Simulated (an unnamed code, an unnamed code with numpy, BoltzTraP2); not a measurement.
## Carriers in TiSi (invented, zincblende type)

Wanted: the gap, valleys, effective masses and constant-relaxation-time transport of TiSi (invented, zincblende type).

Program: the unnamed code. Level of theory: DFT PBEsol, scalar-relativistic, plane waves, PAW. Results are calculated unless marked as measured.

Report form: the programs' logs are mostly left out.

## (1) Starting point

Symmetry: F-43m, No. 216, cubic system. The conventional cell has a = 6.328 Å, b = 6.328 Å, c = 6.328 Å, α = 90.00°, β = 90.00°, γ = 90.00°. Ti has 4 Si at 2.74 Å nearest. Si has 4 Ti at 2.74 Å nearest. Farther neighbours are not listed.

## (2) A first look on a coarse mesh

A cheap first run: it tells metal from semiconductor and sets the mesh and the occupations of what follows.

The input, input.yaml:

```yaml
crystal:
  lattice:
    - [0.0, 3.16388, 3.16388]
    - [3.16388, 0.0, 3.16388]
    - [3.16388, 3.16388, 0.0]
  atoms:
    - { symbol: Ti, position: [0.0, 0.0, 0.0] }
    - { symbol: Si, position: [0.75, 0.75, 0.75] }
kpoints:
  mp_grid: { grid: [6, 6, 6] }
hamiltonian:
  xc: pbesol
scf:
  occupations: { method: gaussian, width: 0.1 }
output:
  forces: true
  stress: true
  eigenvalues: true
```

Run with:

```
dft run input.yaml --threads 2 --pin off --max-ram 5120MiB --backend cpu --events-out ev --progress --plain --runs-dir out
```

Wall time 0.81 s (2 threads of Arm Neoverse V2, shared host); peak memory 0.29 GiB.

Numbers from this step:

- free energy: -3093.2951 eV
- energy at zero smearing: -3093.2951 eV
- pressure: -11.37 GPa
- energy per atom: -1546.6475 eV
- volume per atom: 31.67 Å³
- VBM k: 0, -0.5, -0.5
- CBM k: 0.1667, -0.5, -0.3333
- gap on the ground-state mesh: 0.3772 eV
- direct gap on the ground-state mesh: 0.4091 eV

The cell starts stretched (-11.4 GPa), and the mesh shows a gap of 0.38 eV.

## (3) Rough relaxation

The start is far from rest, so a rough relaxation on the coarse mesh comes first.

input.yaml, as its differences from that of step 2:

```diff
@@ -18 +18,6 @@
   eigenvalues: true
+relax:
+  adjacent_minimum: "off"
+  f_tol: 0.05
+  max_steps: 80
+  cell: { stress_tol: 0.5 }
```

It took 3.4 s on 2 threads; peak memory 0.31 GiB.

Step by step:

| step | energy less that of the first step (eV) | largest force component (eV/Å) | pressure (GPa) | volume (Å³) |
| --- | --- | --- | --- | --- |
| 1 | 0.0000 | 0.0000 | -11.37 | 63.34 |
| 2 | -0.5398 | 0.0000 | -7.62 | 54.52 |
| 3 | -0.7485 | 0.0000 | 0.23 | 46.56 |
| 4* | -0.7478 | 0.0000 | 0.22 | 46.56 |

Relaxation steps marked * repeat the geometry before them on a plane-wave basis chosen anew for their cell, so energy and pressure can jump there.

Forces are held to the 24 operations that the run works with; a distortion that breaks them can't arise in this run.

| conventional cell, symmetrised | before | after | change |
| --- | --- | --- | --- |
| a (Å) | 6.328 | 5.711 | -9.8 % |
| b (Å) | 6.328 | 5.711 | -9.8 % |
| c (Å) | 6.328 | 5.711 | -9.8 % |
| volume (Å³/atom) | 31.67 | 23.28 | -26.5 % |

The relaxed structure:

```cif
data_structure
_symmetry_space_group_name_H-M 'P 1'
_symmetry_Int_Tables_number 1
_cell_length_a 4.0381
_cell_length_b 4.0381
_cell_length_c 4.0381
_cell_angle_alpha 60.000
_cell_angle_beta 60.000
_cell_angle_gamma 60.000
_cell_volume 46.56
loop_
_atom_site_label
_atom_site_type_symbol
_atom_site_fract_x
_atom_site_fract_y
_atom_site_fract_z
_atom_site_occupancy
Ti1 Ti 0.00000 0.00000 0.00000 1
Si2 Si 0.75000 0.75000 0.75000 1
```

This step gave:

* free energy: -3094.0429 eV
* energy at zero smearing: -3094.0413 eV
* smearing term TS: 0.003171 eV
* pressure: 0.2232 GPa
* energy per atom: -1547.0207 eV
* volume per atom: 23.28 Å³
* CBM k: 0, -0.5, -0.5
* gap on the ground-state mesh: 0.03791 eV
* direct gap on the ground-state mesh: 0.03791 eV

The relaxation ends with a pressure of 0.22 GPa.

## (4) Relaxation

Gaps and masses hang on the geometry, which is therefore relaxed at this level first.

The input, input.yaml:

```yaml
crystal:
  lattice:
    - [0.0, 2.8554017, 2.8554017]
    - [2.8554017, 0.0, 2.8554017]
    - [2.8554017, 2.8554017, 0.0]
  atoms:
    - { symbol: Ti, position: [0.0, 0.0, 0.0] }
    - { symbol: Si, position: [0.75, 0.75, 0.75] }
kpoints:
  mp_grid: { grid: [12, 12, 12] }
hamiltonian:
  xc: pbesol
scf:
  occupations: { method: gaussian, width: 0.1 }
output:
  forces: true
  stress: true
  eigenvalues: true
  write_density: true
  write_potential: true
  elf: true
  volumetric_format: npy
relax:
  adjacent_minimum: "off"
  f_tol: 0.005
  max_steps: 80
  cell: { stress_tol: 0.05 }
```

It took 10 s on 2 threads; peak memory 0.37 GiB; 19 s of CPU time.

The steps of the relaxation:

```
step  energy less that of the first step (eV)  largest force component (eV/Å)  pressure (GPa)  volume (Å³)
   1                                   0.0000                          0.0000            0.35        46.56
   2                                  -0.0002                          0.0000            0.05        46.77
   3                                  -0.0002                          0.0000            0.00        46.81
  4*                                  -0.0003                          0.0000            0.00        46.81
```

Relaxation steps marked * repeat the geometry before them on a plane-wave basis chosen anew for their cell, so energy and pressure can jump there.

Forces are held to the 24 operations that the run works with; a distortion that breaks them can't arise in this run.

| conventional cell, symmetrised | before | after | change |
| --- | --- | --- | --- |
| a (Å) | 5.711 | 5.721 | +0.2 % |
| b (Å) | 5.711 | 5.721 | +0.2 % |
| c (Å) | 5.711 | 5.721 | +0.2 % |
| volume (Å³/atom) | 23.28 | 23.40 | +0.5 % |

The relaxed structure:

```xyz
2
Lattice="0.0000 2.8604 2.8604 2.8604 0.0000 2.8604 2.8604 2.8604 0.0000" Properties=species:S:1:pos:R:3 pbc="T T T"
Ti    0.0000    0.0000    0.0000
Si    4.2906    4.2906    4.2906
```

This step gave:

- free energy: -3094.0389 eV
- energy at zero smearing: -3094.0380 eV
- smearing term TS: 0.001913 eV
- pressure: 0.001043 GPa
- energy per atom: -1547.0190 eV
- volume per atom: 23.40 Å³
- gap on the ground-state mesh: 0.04251 eV
- direct gap on the ground-state mesh: 0.04251 eV

ELF in the ac plane of a cell with a along [110], b along [-110] and c along [001] of the cube at fractional y = 0.000, with atoms of Ti and Si within 0.2 Å of it. It is the smooth field of the valence electrons, not physical close to the nuclei.

Ten even steps from '0' (0.04) to '9' (0.81), each cell a mean:
```
37403553047357114641175
55101220025564001210046
10000000000110000000001
00000000000000000000000
11110000111111110001111
00011111100000111111100
00012332100000123432100
00136776310000257875200
01368998630002589998520
02688889862014788888741
14786556874126885558862
14895445984127974447972
02797447972015995459950
33599779953333798689733
56469999646565489998456
16427996246136248984263
```
Columns run along a (8.1 Å), rows up along c (5.7 Å), edges of the conventional cell, whose origin can differ from the input's. Atoms in or near the plane, at fractional coordinates: Ti at (0.50, 0.00), Ti at (0.00, 0.00), Si at (0.75, 0.25), Si at (0.25, 0.25).

Valence density in the ac plane of a cell with a along [110], b along [-110] and c along [001] of the cube at fractional y = 0.000, with atoms of Ti and Si within 0.2 Å of it. It is the smooth field of the valence electrons, not physical close to the nuclei.

Ten steps, logarithmic in the rise over the least value, from '0' (0.03 × 1e0 e/Å³) to '9' (9.69 × 1e0 e/Å³), each cell a mean:
```
98521111258997311111379
76310000136774100000147
32100000012331000000013
11000000001110000000001
00000000000000000000000
00000000000000000000000
00000000000000000000000
00001111000000011111000
00012222100000112221100
00123333210000123332100
01123223211001232223210
11232112321112232023221
12233223322122332123322
54333333334543333333335
87433333347886333333368
98522222259997322222379
```
Columns run along a (8.1 Å), rows up along c (5.7 Å), edges of the conventional cell, whose origin can differ from the input's. Atoms in or near the plane, at fractional coordinates: Ti at (0.50, 0.00), Ti at (0.00, 0.00), Si at (0.75, 0.25), Si at (0.25, 0.25).

Electrostatic potential energy in the ac plane of a cell with a along [110], b along [-110] and c along [001] of the cube at fractional y = 0.000, with atoms of Ti and Si within 0.2 Å of it. With pseudopotentials it is smooth inside the atoms' cores, unlike the true potential.

Ten even steps from '_' (-46 eV) to '@' (11 eV), each cell a mean:
```
::--++%%@@@@@@@@%%++::::::==##@@@@@@@@%%##--::
--==##%%@@@@@@@@%%##==----**%%@@@@@@@@@@%%++--
**##%%@@@@@@@@@@@@%%##**##%%@@@@@@@@@@@@@@%%##
%%@@@@@@@@@@@@@@@@@@@@%%@@@@@@@@@@@@@@@@@@@@@@
@@@@@@@@@@@@@@@@@@@@@@@@@@@@@@@@@@@@@@@@@@@@@@
@@@@@@@@@@@@@@@@@@@@@@@@@@@@@@@@@@@@@@@@@@@@@@
@@@@@@@@@@@@@@@@@@@@@@@@@@@@@@@@@@@@@@@@@@@@@@
@@@@@@@@@@@@@@@@@@@@@@@@@@@@@@@@@@@@@@@@@@@@@@
@@@@@@@@@@%%%%@@@@@@@@@@@@@@@@@@@@%%@@@@@@@@@@
@@@@@@%%##****##%%@@@@@@@@@@@@%%**++**%%@@@@@@
@@@@@@##==....==##@@@@@@@@@@%%**::__::**%%@@@@
@@@@%%**..____..**%%@@@@@@@@%%==______==%%@@@@
%%%%%%##::____::##%%%%%%%%%%%%==______++%%%%%%
++**%%##++----++%%%%**++++##%%##==::==##%%##++
::--**%%%%####%%%%**--::::==##%%%%##%%%%##==::
::::++%%@@@@@@@@%%++::::::--**%%@@@@@@%%**--::
```
Columns run along a (8.1 Å; values clipped at the 3rd and 97th percentile), rows up along c (5.7 Å), edges of the conventional cell, whose origin can differ from the input's. Atoms in or near the plane, at fractional coordinates: Ti at (0.50, 0.00), Ti at (0.00, 0.00), Si at (0.75, 0.25), Si at (0.25, 0.25).

## (5) Tighter thresholds

The runs that follow take small differences, which need a base closer to rest than an ordinary relaxation gives.

The input, input.yaml:

```yaml
crystal:
  lattice:
    - [0.0, 2.8604281982, 2.8604281982]
    - [2.8604281982, 0.0, 2.8604281982]
    - [2.8604281982, 2.8604281982, 0.0]
  atoms:
    - { symbol: Ti, position: [0.0, 0.0, 0.0] }
    - { symbol: Si, position: [0.75, 0.75, 0.75] }
kpoints:
  mp_grid: { grid: [12, 12, 12] }
hamiltonian:
  xc: pbesol
scf:
  occupations: { method: fermi_dirac, width: 0.025 }
output:
  forces: true
  stress: true
  eigenvalues: true
relax:
  adjacent_minimum: "off"
  f_tol: 0.001
  max_steps: 60
  cell: { stress_tol: 0.01 }
```

The job ended after 7.6 s (2 threads; peak memory 0.37 GiB; 14 s of CPU time).

Little changed from the start: no atom moved by 0.005 Å and no cell edge by 0.1 %.

Numbers from this step:

```
free energy                         : -3094.0385 eV
energy at zero smearing             : -3094.0382 eV
smearing term TS                    : 5.43e-4 eV
pressure                            : 0.002134 GPa
energy per atom                     : -1547.0191 eV
volume per atom                     : 23.41 Å³
gap on the ground-state mesh        : 0.04210 eV
direct gap on the ground-state mesh : 0.04210 eV
```

## (6) Band mesh and path

A mesh of 20×20×20 points at fixed density shows where the extrema lie and feeds the interpolation.

The input, input.yaml:

```yaml
crystal:
  lattice:
    - [0.0, 2.860613296, 2.860613296]
    - [2.860613296, 0.0, 2.860613296]
    - [2.860613296, 2.860613296, 0.0]
  atoms:
    - { symbol: Ti, position: [0.0, 0.0, 0.0] }
    - { symbol: Si, position: [0.75, 0.75, 0.75] }
kpoints:
  mp_grid: { grid: [12, 12, 12] }
  band_path:
    path:
      - [[0.0, 0.0, 0.0], [-0.5, -0.5, 0.0], [-0.375, -0.375, 0.25]]
      - [[-0.375, 0.0, 0.375], [0.0, 0.0, 0.0], [0.0, 0.0, 0.5], [-0.5, -0.25, 0.25], [-0.5, -0.5, 0.0]]
    npoints: 8
hamiltonian:
  xc: pbesol
scf:
  occupations: { method: fermi_dirac, width: 0.025 }
  n_extra_bands: 8
output:
  eigenvalues: true
  boltztrap: { nscf_kmesh: [20, 20, 20] }
checkpoint:
  read: start.run
  write: ck
  compress: false
  write_wavefunctions: false
  write_every: 100000
```

It took 9.3 s on 2 threads; peak memory 0.35 GiB; 18 s of CPU time.

The electronic bands at the labelled points (eV, zero at the Fermi level of the run; v1 is the highest filled band, c1 the lowest empty one):

```
    point     v3     v2     v1    c1    c2    c3    c4
        Γ  -1.01  -1.01  -1.01  1.03  1.03  5.75  6.34
  halfway  -1.89  -0.68  -0.68  0.41  1.30  3.88  3.88
        X  -2.74  -0.02  -0.02  0.02  1.59  1.65  2.13
  halfway  -2.61  -0.35  -0.09  0.09  1.43  1.44  2.42
        U  -2.25  -1.12  -0.24  0.27  1.21  1.57  2.52
jump to K  -2.25  -1.12  -0.24  0.27  1.21  1.57  2.52
  halfway  -1.86  -1.00  -0.69  0.76  1.22  2.92  3.57
        Γ  -1.01  -1.01  -1.01  1.03  1.03  5.75  6.34
  halfway  -1.77  -0.83  -0.83  0.99  0.99  3.20  5.28
        L  -2.67  -0.75  -0.75  1.28  1.28  1.50  4.23
  halfway  -2.28  -1.22  -0.50  0.81  1.20  1.54  3.06
        W  -1.96  -1.35  -0.27  0.14  1.04  1.62  2.23
  halfway  -2.48  -0.56  -0.17  0.11  1.17  1.61  2.19
        X  -2.74  -0.02  -0.02  0.02  1.59  1.65  2.13
```

On this path the gap is direct, 0.04 eV, with the valence top at X and the conduction bottom at X.

## (7) Curvature at the band edges

Central differences along 13 directions give the curvature at each extremum. Two step lengths are used, which the caption names.

input.yaml, the sections that differ from step 6:

```yaml
kpoints:
  mp_grid: { grid: [12, 12, 12] }
output:
  eigenvalues: true
  eigenstates:
    kpoints:
      - [0.0, -0.5, -0.5]
      - [0.0, -0.496357754, -0.496357754]
      - [0.003642246, -0.5, -0.496357754]
      - [0.003642246, -0.496357754, -0.5]
      - [0.002575457, -0.497424543, -0.494849086]
      - [-0.002575457, -0.497424543, -0.5]
      - [0.002575457, -0.494849086, -0.497424543]
      - [-0.002575457, -0.5, -0.497424543]
      [... 98 more points cut here ...]
# crystal, hamiltonian, scf, checkpoint: as in step 6
```

Elapsed: 5.8 s, on 2 threads; peak memory 0.35 GiB; 11 s of CPU time.

Numbers from this step:

* gap: 0.0421 eV
* least direct gap at the extrema: 0.0421 eV

Principal masses from central differences at 0.008 and 0.03 1/Å; none where several bands meet, where no mass tensor could be fitted or where the gap at the point is too small for a parabola. Band extrema:

| band | point | k1 | k2 | k3 | valleys in the zone | degeneracy | E - E_VBM (eV) | direct gap there (eV) | m1 (m_e) | m2 (m_e) | m3 (m_e) | DOS mass of one valley (m_e) | conductivity mass (m_e) | non-parabolicity (1/eV) |
| --- | --- | --- | --- | --- | --- | --- | --- | --- | --- | --- | --- | --- | --- | --- |
| conduction | X | 0 | -0.5 | -0.5 | 3 | 1 | 0.0421 | 0.0421 | - | - | - | - | - | - |
| valence | X | 0 | -0.5 | -0.5 | 3 | 2 | 0 | 0.0421 | - | - | - | - | - | - |

Cartesian directions of the cell. Directional masses, by row:

```csv
band,point,branch from the edge,offset from the edge (eV),m along 100 (m_e),m along 010 (m_e),m along 001 (m_e),m along 110 (m_e),m along 101 (m_e),m along 011 (m_e),m along 111 (m_e)
conduction,X,1,0,-,0.591,0.591,1.12,1.12,0.595,0.928
valence,X,1,0,0.839,0.5,0.5,0.805,0.805,1.93,1.34
valence,X,2,0,0.839,0.488,0.488,0.578,0.578,0.284,0.363
```

Band alignment, in eV, zero at the valence-band maximum:

```csv
,energy (eV)
conduction X,0.04
valence X,0.00
valence X,0.00
```

The refined gap is 0.042 eV, within a few meV of the value on the ground-state mesh.

## (8) Boltzmann transport at constant relaxation time

Boltzmann transport with one relaxation time: doping only moves the chemical potential, and τ drops out of the Seebeck and Hall coefficients.

This step: DFT PBEsol, scalar-relativistic, plane waves, PAW (unnamed code with numpy post-processing).

This step gave:

```yaml
hole_density_of_states_mass_at_300_k: 3.34 m_e, all valleys
electron_density_of_states_mass_at_300_k: 3.57 m_e, all valleys; rough where light
gap_used: 0.0421 eV
```

Rigid bands, constant relaxation time; rows that the mesh does not resolve are left out; x, y and z agree. Transport, by row, the first 40 of 48 rows:

| T (K) | doping (cm^-3, + holes) | mu - E_VBM (eV) | S x (uV/K) | sigma/tau x (1/(Ω m s)) | kappa_e/tau x (W/(m K s)) | S² sigma/tau x (W/(m K² s)) | R_H, B along z (cm³/C) | Lorenz number (1e-8 V²/K²) | conductivity mass (m_e) | minority/majority carriers | mean S with tau ~ 1/DOS (uV/K) |
| --- | --- | --- | --- | --- | --- | --- | --- | --- | --- | --- | --- |
| 300 | -1.00e21 | 0.1213 | -132.5 | 2.07e19 | 1.43e14 | 3.63e11 | -0.00437 | 2.3 | 1.36 | 0.0014 | -75.6 |
| 300 | -3.00e20 | 0.0702 | -177.2 | 7.07e18 | 7.92e13 | 2.22e11 | -0.0142 | 3.74 | - | 0.032 | -93.6 |
| 300 | -1.00e20 | 0.0409 | -134.8 | 3.71e18 | 9.47e13 | 6.74e10 | -0.0154 | 8.51 | - | 0.23 | -67.9 |
| 300 | -3.00e19 | 0.0264 | -48 | 3.11e18 | 1.06e14 | 7.15e9 | 0.00158 | 11.4 | - | 0.63 | -18.3 |
| 300 | -1.00e19 | 0.022 | -13.9 | 3.06e18 | 1.07e14 | 5.90e8 | 0.00932 | 11.7 | - | 0.85 | 0.7 |
| 300 | -3.00e18 | 0.0204 | -1.6 | 3.06e18 | 1.07e14 | 8020000 | 0.0121 | 11.7 | - | 0.95 | 7.5 |
| 300 | -1.00e18 | 0.0199 | 1.9 | 3.06e18 | 1.07e14 | 10900000 | 0.0129 | 11.7 | - | 0.98 | 9.5 |
| 300 | -1.00e17 | 0.0197 | 3.5 | 3.06e18 | 1.07e14 | 36700000 | 0.0133 | 11.7 | - | 1 | 10.4 |
| 300 | 1.00e17 | 0.0197 | 3.8 | 3.06e18 | 1.07e14 | 44500000 | 0.0133 | 11.7 | - | 1 | 10.6 |
| 300 | 1.00e18 | 0.0195 | 5.4 | 3.06e18 | 1.07e14 | 88900000 | 0.0137 | 11.7 | - | 0.98 | 11.4 |
| 300 | 3.00e18 | 0.019 | 8.9 | 3.06e18 | 1.07e14 | 2.42e8 | 0.0145 | 11.7 | - | 0.95 | 13.4 |
| 300 | 1.00e19 | 0.0175 | 21.1 | 3.07e18 | 1.07e14 | 1.36e9 | 0.0172 | 11.6 | - | 0.85 | 20.1 |
| 300 | 3.00e19 | 0.013 | 54.2 | 3.15e18 | 1.04e14 | 9.26e9 | 0.0242 | 11 | - | 0.63 | 38.6 |
| 300 | 1.00e20 | -0.0016 | 134.2 | 3.85e18 | 9.02e13 | 6.93e10 | 0.0355 | 7.81 | - | 0.23 | 83.4 |
| 300 | 3.00e20 | -0.0315 | 163.3 | 7.46e18 | 7.37e13 | 1.99e11 | 0.0242 | 3.29 | - | 0.031 | 96.4 |
| 300 | 1.00e21 | -0.0856 | 111 | 2.10e19 | 1.40e14 | 2.59e11 | 0.00843 | 2.23 | 1.34 | 0.0012 | 50.9 |
| 600 | -1.00e21 | 0.0955 | -151.5 | 2.37e19 | 5.65e14 | 5.44e11 | -0.00268 | 3.97 | - | 0.082 | -111.3 |
| 600 | -3.00e20 | 0.0455 | -92 | 1.49e19 | 7.27e14 | 1.26e11 | -9.38e-4 | 8.13 | - | 0.42 | -64.6 |
| 600 | -1.00e20 | 0.0287 | -45 | 1.38e19 | 7.69e14 | 2.79e10 | 0.00121 | 9.29 | - | 0.75 | -36.6 |
| 600 | -3.00e19 | 0.0227 | -26 | 1.36e19 | 7.76e14 | 9.19e9 | 0.00212 | 9.5 | - | 0.92 | -25.9 |
| 600 | -1.00e19 | 0.021 | -20.4 | 1.36e19 | 7.77e14 | 5.67e9 | 0.00238 | 9.53 | - | 0.97 | -22.8 |
| 600 | -3.00e18 | 0.0204 | -18.5 | 1.36e19 | 7.78e14 | 4.64e9 | 0.00247 | 9.54 | - | 0.99 | -21.7 |
| 600 | -1.00e18 | 0.0202 | -17.9 | 1.36e19 | 7.78e14 | 4.37e9 | 0.0025 | 9.54 | - | 1 | -21.4 |
| 600 | -1.00e17 | 0.0202 | -17.7 | 1.36e19 | 7.78e14 | 4.25e9 | 0.00251 | 9.54 | - | 1 | -21.3 |
| 600 | 1.00e17 | 0.0201 | -17.6 | 1.36e19 | 7.78e14 | 4.22e9 | 0.00251 | 9.54 | - | 1 | -21.2 |
| 600 | 1.00e18 | 0.0201 | -17.4 | 1.36e19 | 7.78e14 | 4.10e9 | 0.00253 | 9.54 | - | 1 | -21.1 |
| 600 | 3.00e18 | 0.0199 | -16.8 | 1.36e19 | 7.78e14 | 3.84e9 | 0.00255 | 9.54 | - | 0.99 | -20.8 |
| 600 | 1.00e19 | 0.0193 | -14.9 | 1.36e19 | 7.78e14 | 3.00e9 | 0.00264 | 9.55 | - | 0.97 | -19.7 |
| 600 | 3.00e19 | 0.0176 | -9.3 | 1.36e19 | 7.78e14 | 1.17e9 | 0.00291 | 9.56 | - | 0.92 | -16.6 |
| 600 | 1.00e20 | 0.0116 | 10.1 | 1.36e19 | 7.75e14 | 1.38e9 | 0.0038 | 9.5 | - | 0.75 | -6.1 |
| 600 | 3.00e20 | -0.0051 | 60.2 | 1.43e19 | 7.43e14 | 5.17e10 | 0.00586 | 8.67 | - | 0.43 | 20.9 |
| 600 | 1.00e21 | -0.0541 | 134.7 | 2.11e19 | 5.83e14 | 3.82e11 | 0.00653 | 4.61 | - | 0.084 | 61.2 |
| 900 | -1.00e21 | 0.0807 | -103.1 | 3.44e19 | 1.74e15 | 3.65e11 | -8.56e-4 | 5.64 | - | 0.3 | -98.6 |
| 900 | -3.00e20 | 0.0424 | -55.3 | 2.94e19 | 1.96e15 | 8.97e10 | 1.55e-4 | 7.43 | - | 0.69 | -69.9 |
| 900 | -1.00e20 | 0.0313 | -36.6 | 2.86e19 | 2.00e15 | 3.84e10 | 5.84e-4 | 7.78 | - | 0.88 | -58.8 |
| 900 | -3.00e19 | 0.0274 | -29.8 | 2.84e19 | 2.01e15 | 2.52e10 | 7.42e-4 | 7.86 | - | 0.96 | -54.7 |
| 900 | -1.00e19 | 0.0263 | -27.8 | 2.84e19 | 2.01e15 | 2.20e10 | 7.88e-4 | 7.88 | - | 0.99 | -53.6 |
| 900 | -3.00e18 | 0.0259 | -27.1 | 2.84e19 | 2.02e15 | 2.09e10 | 8.04e-4 | 7.89 | - | 1 | -53.2 |
| 900 | -1.00e18 | 0.0258 | -26.9 | 2.84e19 | 2.02e15 | 2.06e10 | 8.08e-4 | 7.89 | - | 1 | -53 |
| 900 | -1.00e17 | 0.0257 | -26.8 | 2.84e19 | 2.02e15 | 2.04e10 | 8.10e-4 | 7.89 | - | 1 | -53 |

Mean of the diagonal. Seebeck coefficient against p-type doping:

| p-type doping (cm^-3) | 300 K (μV/K) | 600 K (μV/K) | 900 K (μV/K) |
| --- | --- | --- | --- |
| 1.0e17 | 3.8 | -17.6 | -26.8 |
| 1.0e18 | 5.4 | -17.4 | -26.7 |
| 3.0e18 | 8.9 | -16.8 | -26.5 |
| 1.0e19 | 21.1 | -14.9 | -25.8 |
| 3.0e19 | 54.2 | -9.3 | -23.8 |
| 1.0e20 | 134 | 10.1 | -16.8 |
| 3.0e20 | 163 | 60.2 | 3.2 |
| 1.0e21 | 111 | 135 | 63.7 |

Table of density of states by energy, zero at the valence-band maximum; read off at these points:

```csv
energy (eV),density of states (states/eV/cell)
-1.50,0.857
-1.40,1.47
-1.30,1.60
-1.20,1.76
-1.10,2.01
-1.00,2.36
-0.90,5.62
-0.80,5.14
-0.70,4.33
-0.60,3.77
-0.50,3.38
-0.40,2.96
-0.30,2.72
-0.22,3.60
-0.20,2.41
-0.10,0.887
0.00,0.041
0.10,0.611
0.20,1.58
0.30,1.39
0.40,1.51
0.50,1.69
0.60,1.9
0.70,2.26
0.80,3.48
0.90,2.67
1.00,2.13
1.10,5.8
1.20,5.82
1.30,8.91
1.40,2.35
1.50,3.17
```

The hot, lightly doped rows show conduction by both carriers. Its onset is set by the gap, which a semilocal level does not get right.

Settings: bands on 20×20×20 points, 1607 star functions (5 a point), sums on 120×120×120; no shift of the gap.

[end of part 1 of 2]

[Launcher and loader lines and one remark on files are left out of these logs.]

[Logs are printed without paths, hosts, clocks, repeated set-up lines and the standing remarks that a program may print on its own settings, such as how far it seeks lower states.]

[Hosts, paths, dates, database ids (printed as entryN), source tags and the programs' standing remarks are cut or masked in the printed files.]
